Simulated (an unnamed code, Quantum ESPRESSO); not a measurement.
# Ca(111), 5 layers: capacitance across a vacuum gap, part 4 of 5

Wanted: the capacitance of Ca(111), 5 layers by the effective screening medium.

Quantum ESPRESSO 7.5; plane-wave DFT, PBE, GBRV ultrasoft pseudopotentials; geometry by the unnamed code with PAW datasets.

So far. Step 8 (Ground state: charge 0.0809 e): The electrode's potential over the Fermi level goes from 5.480 to 8.174 eV, the far face's from 2.981 to 2.977 eV. Step 8 (Ground state: charge 0.0809 e): Gauss's law asks for a slope of 180.95 q/A = 1.086 eV/Å in the gap; the run gives 1.085.

### Step 10. Self-consistent run: constant Fermi level -3.0 eV

GC-SCF turns the question round: the Fermi level is set (gcscf_mu, against the electrode) and the charge is found.

Contents of mu0.in:

```
&control
  prefix = 'mu0'
  outdir = './out'
  pseudo_dir = './pseudo'
  calculation = 'scf'
  tprnfor = .true.
/
&system
  ibrav = 0
  nat = 5
  ntyp = 1
  ecutwfc = 40
  ecutrho = 200
  occupations = 'smearing'
  smearing = 'mv'
  degauss = 0.02
  assume_isolated = 'esm'
  esm_bc = 'bc3'
  lgcscf = .true.
  gcscf_mu = -3.0
  gcscf_conv_thr = 0.001
/
&electrons
  conv_thr = 1e-09
  mixing_beta = 0.2
  electron_maxstep = 160
  mixing_mode = 'TF'
  diagonalization = 'rmm-davidson'
  diago_rmm_conv = .false.
  diago_full_acc = .true.
/
ATOMIC_SPECIES
  Ca  40.0780  ca_pbe_v1.uspp.F.UPF
CELL_PARAMETERS angstrom
  3.94565583902055 0.00000000000000 0.00000000000000
  1.97282791951028 3.41703819118220 0.00000000000000
  0.00000000000000 0.00000000000000 27.88645800830000
ATOMIC_POSITIONS crystal
  Ca  0.666666666667 0.666666666667 -0.210605955504
  Ca  0.000000000000 0.000000000000 -0.095079828104
  Ca  0.333333333333 0.333333333333 0.020446299396
  Ca  0.666666666667 0.666666666667 0.134705246001
  Ca  0.000000000000 -0.000000000000 0.246465654850
K_POINTS automatic
  6 6 1 0 0 0
```

Command:

```sh
$ OMP_NUM_THREADS=1 mpirun -n 4 pw.x -nk 2 -in mu0.in > mu0.out
```

Output:

```text
[banner, memory and clock lines left out]
Program PWSCF v.7.5 starts
[citation notice left out]

[...]
Message from routine iosys:
[...]
Message from routine setup:
[...]
bravais-lattice index     =            0
     lattice parameter (alat)  =       7.4562  a.u.
     unit-cell volume          =    2537.2251 (a.u.)^3
     number of atoms/cell      =            5
     number of atomic types    =            1
     number of electrons       =        50.00
     number of Kohn-Sham states=           30
     kinetic-energy cutoff     =      40.0000  Ry
     charge density cutoff     =     200.0000  Ry
     scf convergence threshold =      1.0E-09
     mixing beta               =       0.2000
     number of iterations used =            8  TF        mixing
     Exchange-correlation= SLA  PW   PBE  PBE
                           (   1   4   3   4   0   0   0)

     Effective Screening Medium Method
     Boundary Conditions: Vacuum-Slab-Metal
     total charge in unit cell        =   0.0000
     grid points for fit at edges     =        4

     >>>>> Grand-Canonical SCF is activated <<<<<
     Initial Total Charge  =     0.000000 e
     Target Fermi Energy   =    -3.000000 eV
     Thr. of Fermi Energy  =     0.001000 eV
     Wave-shift of Kerker  =     0.400000 bohr^-1
     Wave-shift of Hartree =     1.500000 bohr^-1
     Mixing Rate of Fermi  =     0.050000

[...]
PseudoPot. # 1 for Ca read from file:
     ./pseudo/ca_pbe_v1.uspp.F.UPF
     Pseudo is Ultrasoft + core correction, Zval = 10.0
     Generated by new atomic code, or converted to UPF format
     Using radial grid of  845 points,  6 beta functions with:
                l(1) =   0
                l(2) =   0
                l(3) =   1
                l(4) =   1
                l(5) =   2
                l(6) =   2
     Q(r) pseudized with  8 coefficients,  rinner =    1.500   1.500   1.500
                                                       1.500   1.500

     atomic species   valence    mass     pseudopotential
     Ca               10.00    40.07800     Ca( 1.00)

      6 Sym. Ops. (no inversion) found

[...]
number of k points=     7  Marzari-Vanderbilt smearing, width (Ry)=  0.0200
[...]
Dense  grid:   121185 G-vectors     FFT dimensions: (  36,  36, 240)

     Smooth grid:    86283 G-vectors     FFT dimensions: (  30,  30, 216)

     Initial potential from superposition of free atoms

     starting charge      49.9727, renormalised to      50.0000

     negative rho (up, down):  1.745E-05 0.000E+00
     Starting wfcs are   50 randomized atomic wfcs

     Self-consistent Calculation

     iteration #  1     ecut=    40.00 Ry     beta= 0.20
     Davidson diagonalization with overlap
     c_bands:  1 eigenvalues not converged
     ethr =  1.00E-05,  avg # of iterations = 87.1

     total energy              =    -374.49379688 Ry
     estimated scf accuracy    <       0.02627125 Ry

     total charge of GC-SCF    =      -0.01721209 e
     the Fermi energy          =      -4.84510159 eV
                        (error :       1.84510159 eV)

     iteration #  2     ecut=    40.00 Ry     beta= 0.20
[...]
negative rho (up, down):  2.783E-06 0.000E+00

[...]
total energy              =    -374.49007489 Ry
     estimated scf accuracy    <       0.04699070 Ry

     total charge of GC-SCF    =      -0.01500004 e
     the Fermi energy          =      -2.16447277 eV
                        (error :       0.83552723 eV)

     iteration #  3     ecut=    40.00 Ry     beta= 0.20
     RMM-DIIS diagonalization
     c_bands:  1 eigenvalues not converged
     c_bands:  2 eigenvalues not converged
     c_bands:  3 eigenvalues not converged
[...]
negative rho (up, down):  4.474E-06 0.000E+00

[...]
total energy              =    -374.54458317 Ry
     estimated scf accuracy    <       0.02281343 Ry

     total charge of GC-SCF    =      -0.01519616 e
     the Fermi energy          =      -3.16709576 eV
                        (error :       0.16709576 eV)

     iteration #  4     ecut=    40.00 Ry     beta= 0.20
     RMM-DIIS diagonalization
[...]
negative rho (up, down):  6.254E-07 0.000E+00

[...]
total energy              =    -374.53648690 Ry
     estimated scf accuracy    <       0.00972277 Ry

     total charge of GC-SCF    =      -0.01068470 e
     the Fermi energy          =      -2.69542007 eV
                        (error :       0.30457993 eV)

     iteration #  5     ecut=    40.00 Ry     beta= 0.20
[...]
negative rho (up, down):  8.463E-07 0.000E+00

[...]
total energy              =    -374.53810294 Ry
     estimated scf accuracy    <       0.01839822 Ry

     total charge of GC-SCF    =      -0.01134932 e
     the Fermi energy          =      -3.48335058 eV
                        (error :       0.48335058 eV)

     iteration #  6     ecut=    40.00 Ry     beta= 0.20
     RMM-DIIS diagonalization
     c_bands:  1 eigenvalues not converged
[...]
negative rho (up, down):  2.371E-07 0.000E+00

[...]
total energy              =    -374.56524755 Ry
     estimated scf accuracy    <       0.00167229 Ry

     total charge of GC-SCF    =      -0.00889211 e
     the Fermi energy          =      -2.75048543 eV
                        (error :       0.24951457 eV)

[...]
iteration # 29     ecut=    40.00 Ry     beta= 0.20
     RMM-DIIS diagonalization
     c_bands:  1 eigenvalues not converged
[...]
total energy              =    -374.56672688 Ry
     estimated scf accuracy    <          4.1E-09 Ry

     total charge of GC-SCF    =       0.00065521 e
     the Fermi energy          =      -2.99950642 eV
                        (error :       0.00049358 eV)

     iteration # 30     ecut=    40.00 Ry     beta= 0.20
[...]
c_bands:  1 eigenvalues not converged
[...]
negative rho (up, down):  2.361E-07 0.000E+00

[...]
total energy              =    -374.56669207 Ry
     estimated scf accuracy    <          3.1E-09 Ry

     total charge of GC-SCF    =       0.00075225 e
     the Fermi energy          =      -2.99954181 eV
                        (error :       0.00045819 eV)

     iteration # 31     ecut=    40.00 Ry     beta= 0.20
     RMM-DIIS diagonalization
     c_bands:  1 eigenvalues not converged
     c_bands:  1 eigenvalues not converged
[...]
negative rho (up, down):  8.207E-07 0.000E+00

[...]
total energy              =    -374.56667702 Ry
     estimated scf accuracy    <          1.6E-09 Ry

     total charge of GC-SCF    =       0.00078403 e
     the Fermi energy          =      -2.99968373 eV
                        (error :       0.00031627 eV)

     iteration # 32     ecut=    40.00 Ry     beta= 0.20
     RMM-DIIS diagonalization
     c_bands:  1 eigenvalues not converged
[...]
negative rho (up, down):  8.072E-06 0.000E+00

[...]
End of self-consistent calculation

          k = 0.0000 0.0000 0.0000 ( 10853 PWs)   bands (ev):

   -45.5209 -45.4731 -45.1265 -45.1038 -45.0567 -26.5514 -26.5113 -26.4185
   -26.4185 -26.3717 -26.3717 -26.1402 -26.0869 -26.0566 -26.0566 -26.0348
   -26.0348 -26.0292 -25.9878 -25.9878  -6.9121  -6.5850  -6.0043  -5.2497
    -4.4612  -3.1034  -2.6885  -2.2531  -1.7913  -1.2761

          k = 0.0000 0.1925 0.0000 ( 10909 PWs)   bands (ev):

   -45.5190 -45.4711 -45.1245 -45.1019 -45.0548 -26.5480 -26.5078 -26.4419
   -26.4242 -26.3953 -26.3774 -26.1338 -26.0910 -26.0765 -26.0627 -26.0574
   -26.0403 -26.0288 -26.0099 -25.9933  -6.5084  -6.1891  -5.6194  -4.8759
    -4.0921  -3.0158  -2.5381  -2.1442  -1.7830  -1.4434

[...]
the Fermi energy is    -2.9999 ev

!    total energy              =    -374.56668618 Ry
     estimated scf accuracy    <          4.7E-10 Ry

!    total charge of GC-SCF    =       0.00082329 e
     smearing contrib. (-TS)   =      -0.00548938 Ry
     internal energy E=F+TS    =    -374.56119680 Ry

     The total energy is F=E-TS. E is the sum of the following terms:
     one-electron contribution =  -26810.33669461 Ry
     hartree contribution      =   13391.77152694 Ry
     xc contribution           =     -58.79722435 Ry
     ewald contribution        =   13102.80137676 Ry
     pot.stat. contrib. (-muN) =      -0.00018153 Ry

     convergence has been achieved in  32 iterations

     negative rho (up, down):  8.072E-06 0.000E+00

     Forces acting on atoms (cartesian axes, Ry/au):

     atom    1 type  1   force =     0.00000000    0.00000000    0.00281910
     atom    2 type  1   force =     0.00000000    0.00000000   -0.00160778
     atom    3 type  1   force =     0.00000000    0.00000000   -0.00112207
     atom    4 type  1   force =     0.00000000    0.00000000   -0.00046887
     atom    5 type  1   force =     0.00000000    0.00000000    0.00043998

     Total force =     0.003494     Total SCF correction =     0.000297

[...]
```

Numbers from this step:

| Item | Value |
| --- | --- |
| Fermi energy | -3.000 eV |
| charge found by GC-SCF | 8.23e-4 e |
| vacuum line at the lower end of the cell, over the Fermi level | 2.981 eV |
| slope of the potential above | 0.01126 eV/Å |
| vacuum line at the upper end of the cell, over the Fermi level | 3.000 eV |

Electrostatic potential energy of an electron; zero at the Fermi level. Potential energy, planar mean against z:

```csv
z (Å),"potential energy, planar mean (eV)"
-13,2.98
-12,2.98
-11,2.98
-10,2.97
-9,2.89
-8,2.41
-7,-0.0744
-6,-11.1
-5,-1.02
-4,1.30
-3,-8.26
-2,-3.47
-1,1.65
0,-4.70
1,-7.01
2,1.47
3,-2.18
4,-9.69
5,0.935
6,-1.07
7,-11.0
8,-0.0945
9,2.39
10,2.87
11,2.96
12,2.98
13,2.99
```

Gauss's law asks for a slope of 180.95 q/A = 0.011 eV/Å in the gap; the run gives 0.011.

### Step 11. Ground state: constant Fermi level -4.0 eV

mu1.in is the input of step 10 with these lines changed:

```diff
@@ -1,3 +1,3 @@
 &control
-  prefix = 'mu0'
+  prefix = 'mu1'
   outdir = './out'
@@ -19,3 +19,3 @@
   lgcscf = .true.
-  gcscf_mu = -3.0
+  gcscf_mu = -4.0
   gcscf_conv_thr = 0.001
```

Command:

```sh
$ OMP_NUM_THREADS=1 mpirun -n 4 pw.x -nk 2 -in mu1.in > mu1.out
```

Output:

```text
[banner, memory and clock lines left out]
Program PWSCF v.7.5 starts
[...]
Message from routine iosys:
[...]
Message from routine setup:
[...]
number of electrons       =        50.00
     number of Kohn-Sham states=           30
     kinetic-energy cutoff     =      40.0000  Ry
     charge density cutoff     =     200.0000  Ry
[...]
number of k points=     7  Marzari-Vanderbilt smearing, width (Ry)=  0.0200
[...]
Dense  grid:   121185 G-vectors     FFT dimensions: (  36,  36, 240)
[...]
negative rho (up, down):  1.745E-05 0.000E+00
     Starting wfcs are   50 randomized atomic wfcs
[...]
estimated scf accuracy    <       0.02252839 Ry
[...]
the Fermi energy          =      -4.89510159 eV
[...]
negative rho (up, down):  9.848E-07 0.000E+00
[...]
estimated scf accuracy    <       0.01847277 Ry
[...]
the Fermi energy          =      -3.34260668 eV
[...]
negative rho (up, down):  3.449E-06 0.000E+00
[...]
estimated scf accuracy    <       0.03598770 Ry
[...]
the Fermi energy          =      -4.40509531 eV
[...]
negative rho (up, down):  4.034E-07 0.000E+00
[...]
estimated scf accuracy    <       0.00642330 Ry
[...]
the Fermi energy          =      -3.80539947 eV
[...]
negative rho (up, down):  4.378E-07 0.000E+00
[...]
estimated scf accuracy    <       0.00525821 Ry
[...]
the Fermi energy          =      -4.18324126 eV
[...]
negative rho (up, down):  1.187E-07 0.000E+00
[...]
estimated scf accuracy    <       0.00370993 Ry
[...]
the Fermi energy          =      -3.66483019 eV
[...]
estimated scf accuracy    <       0.00048705 Ry
[...]
the Fermi energy          =      -3.95920159 eV
[...]
estimated scf accuracy    <       0.00029141 Ry
[...]
the Fermi energy          =      -4.00892700 eV
[...]
estimated scf accuracy    <       0.00017940 Ry
[...]
the Fermi energy          =      -3.94433437 eV
[...]
estimated scf accuracy    <       0.00005504 Ry
[...]
the Fermi energy          =      -3.98545368 eV
[...]
estimated scf accuracy    <       0.00001930 Ry
[...]
the Fermi energy          =      -3.96060139 eV
[...]
estimated scf accuracy    <       0.00005117 Ry
[...]
the Fermi energy          =      -3.99735398 eV
[...]
estimated scf accuracy    <       0.00000653 Ry
[...]
the Fermi energy          =      -3.98310646 eV
[...]
estimated scf accuracy    <       0.00000608 Ry
[...]
the Fermi energy          =      -3.99039828 eV
[...]
estimated scf accuracy    <       0.00000422 Ry
[...]
the Fermi energy          =      -3.99504007 eV
[...]
estimated scf accuracy    <       0.00000505 Ry
[...]
the Fermi energy          =      -3.99483387 eV
[...]
estimated scf accuracy    <       0.00000422 Ry
[...]
the Fermi energy          =      -3.99562969 eV
[...]
estimated scf accuracy    <       0.00000239 Ry
[...]
the Fermi energy          =      -3.99786585 eV
[...]
estimated scf accuracy    <       0.00000041 Ry
[...]
the Fermi energy          =      -3.99546678 eV
[...]
estimated scf accuracy    <       0.00000026 Ry
[...]
the Fermi energy          =      -3.99556628 eV
[...]
estimated scf accuracy    <       0.00000017 Ry
[...]
the Fermi energy          =      -3.99601288 eV
[...]
estimated scf accuracy    <       0.00000013 Ry
[...]
the Fermi energy          =      -3.99846930 eV
[...]
estimated scf accuracy    <       0.00000006 Ry
[...]
the Fermi energy          =      -3.99789168 eV
[...]
estimated scf accuracy    <       0.00000013 Ry
[...]
the Fermi energy          =      -3.99987902 eV
[...]
estimated scf accuracy    <       0.00000003 Ry
[...]
the Fermi energy          =      -3.99907212 eV
[...]
estimated scf accuracy    <       0.00000002 Ry
[...]
the Fermi energy          =      -3.99914769 eV
[...]
estimated scf accuracy    <          7.0E-09 Ry
[...]
the Fermi energy          =      -3.99956489 eV
[...]
estimated scf accuracy    <          6.2E-09 Ry
[...]
the Fermi energy          =      -3.99965478 eV
[...]
negative rho (up, down):  4.164E-07 0.000E+00
[...]
estimated scf accuracy    <          3.5E-09 Ry
[...]
the Fermi energy          =      -3.99964952 eV
[...]
negative rho (up, down):  3.312E-06 0.000E+00
[...]
estimated scf accuracy    <          9.8E-09 Ry
[...]
the Fermi energy          =      -3.99955012 eV
[...]
negative rho (up, down):  1.062E-05 0.000E+00
[...]
the Fermi energy is    -3.9999 ev
!    total energy              =    -374.56726248 Ry
     estimated scf accuracy    <          5.8E-10 Ry
!    total charge of GC-SCF    =       0.01713978 e
     smearing contrib. (-TS)   =      -0.00547210 Ry
     internal energy E=F+TS    =    -374.56179038 Ry
[...]
one-electron contribution =  -26806.65390852 Ry
     hartree contribution      =   13388.08939359 Ry
     xc contribution           =     -58.79361321 Ry
     ewald contribution        =   13102.80137676 Ry
[...]
convergence has been achieved in  31 iterations
     negative rho (up, down):  1.062E-05 0.000E+00
[...]
Total force =     0.003447     Total SCF correction =     0.000530
[...]
```

This step gave:

```
Fermi energy                                                   : -4.000 eV
charge found by GC-SCF                                         : 0.01714 e
vacuum line at the lower end of the cell, over the Fermi level : 2.978 eV
slope of the potential above                                   : 0.2300 eV/Å
vacuum line at the upper end of the cell, over the Fermi level : 4.000 eV
```

Gauss's law asks for a slope of 180.95 q/A = 0.230 eV/Å in the gap; the run gives 0.230.

[end of part 4 of 5]

[Logs are printed without paths, hosts, clocks, repeated set-up lines and the standing remarks that a program may print on its own settings, such as how far it seeks lower states.]

[Hosts, paths, dates, database ids (printed as entryN), source tags and the programs' standing remarks are cut or masked in the printed files.]

[Maps of the electrostatic potential energy from the unnamed code leave out the sawtooth potential of an applied field or a dipole correction, so their vacuum need not be flat; planar profiles and work functions include it.]
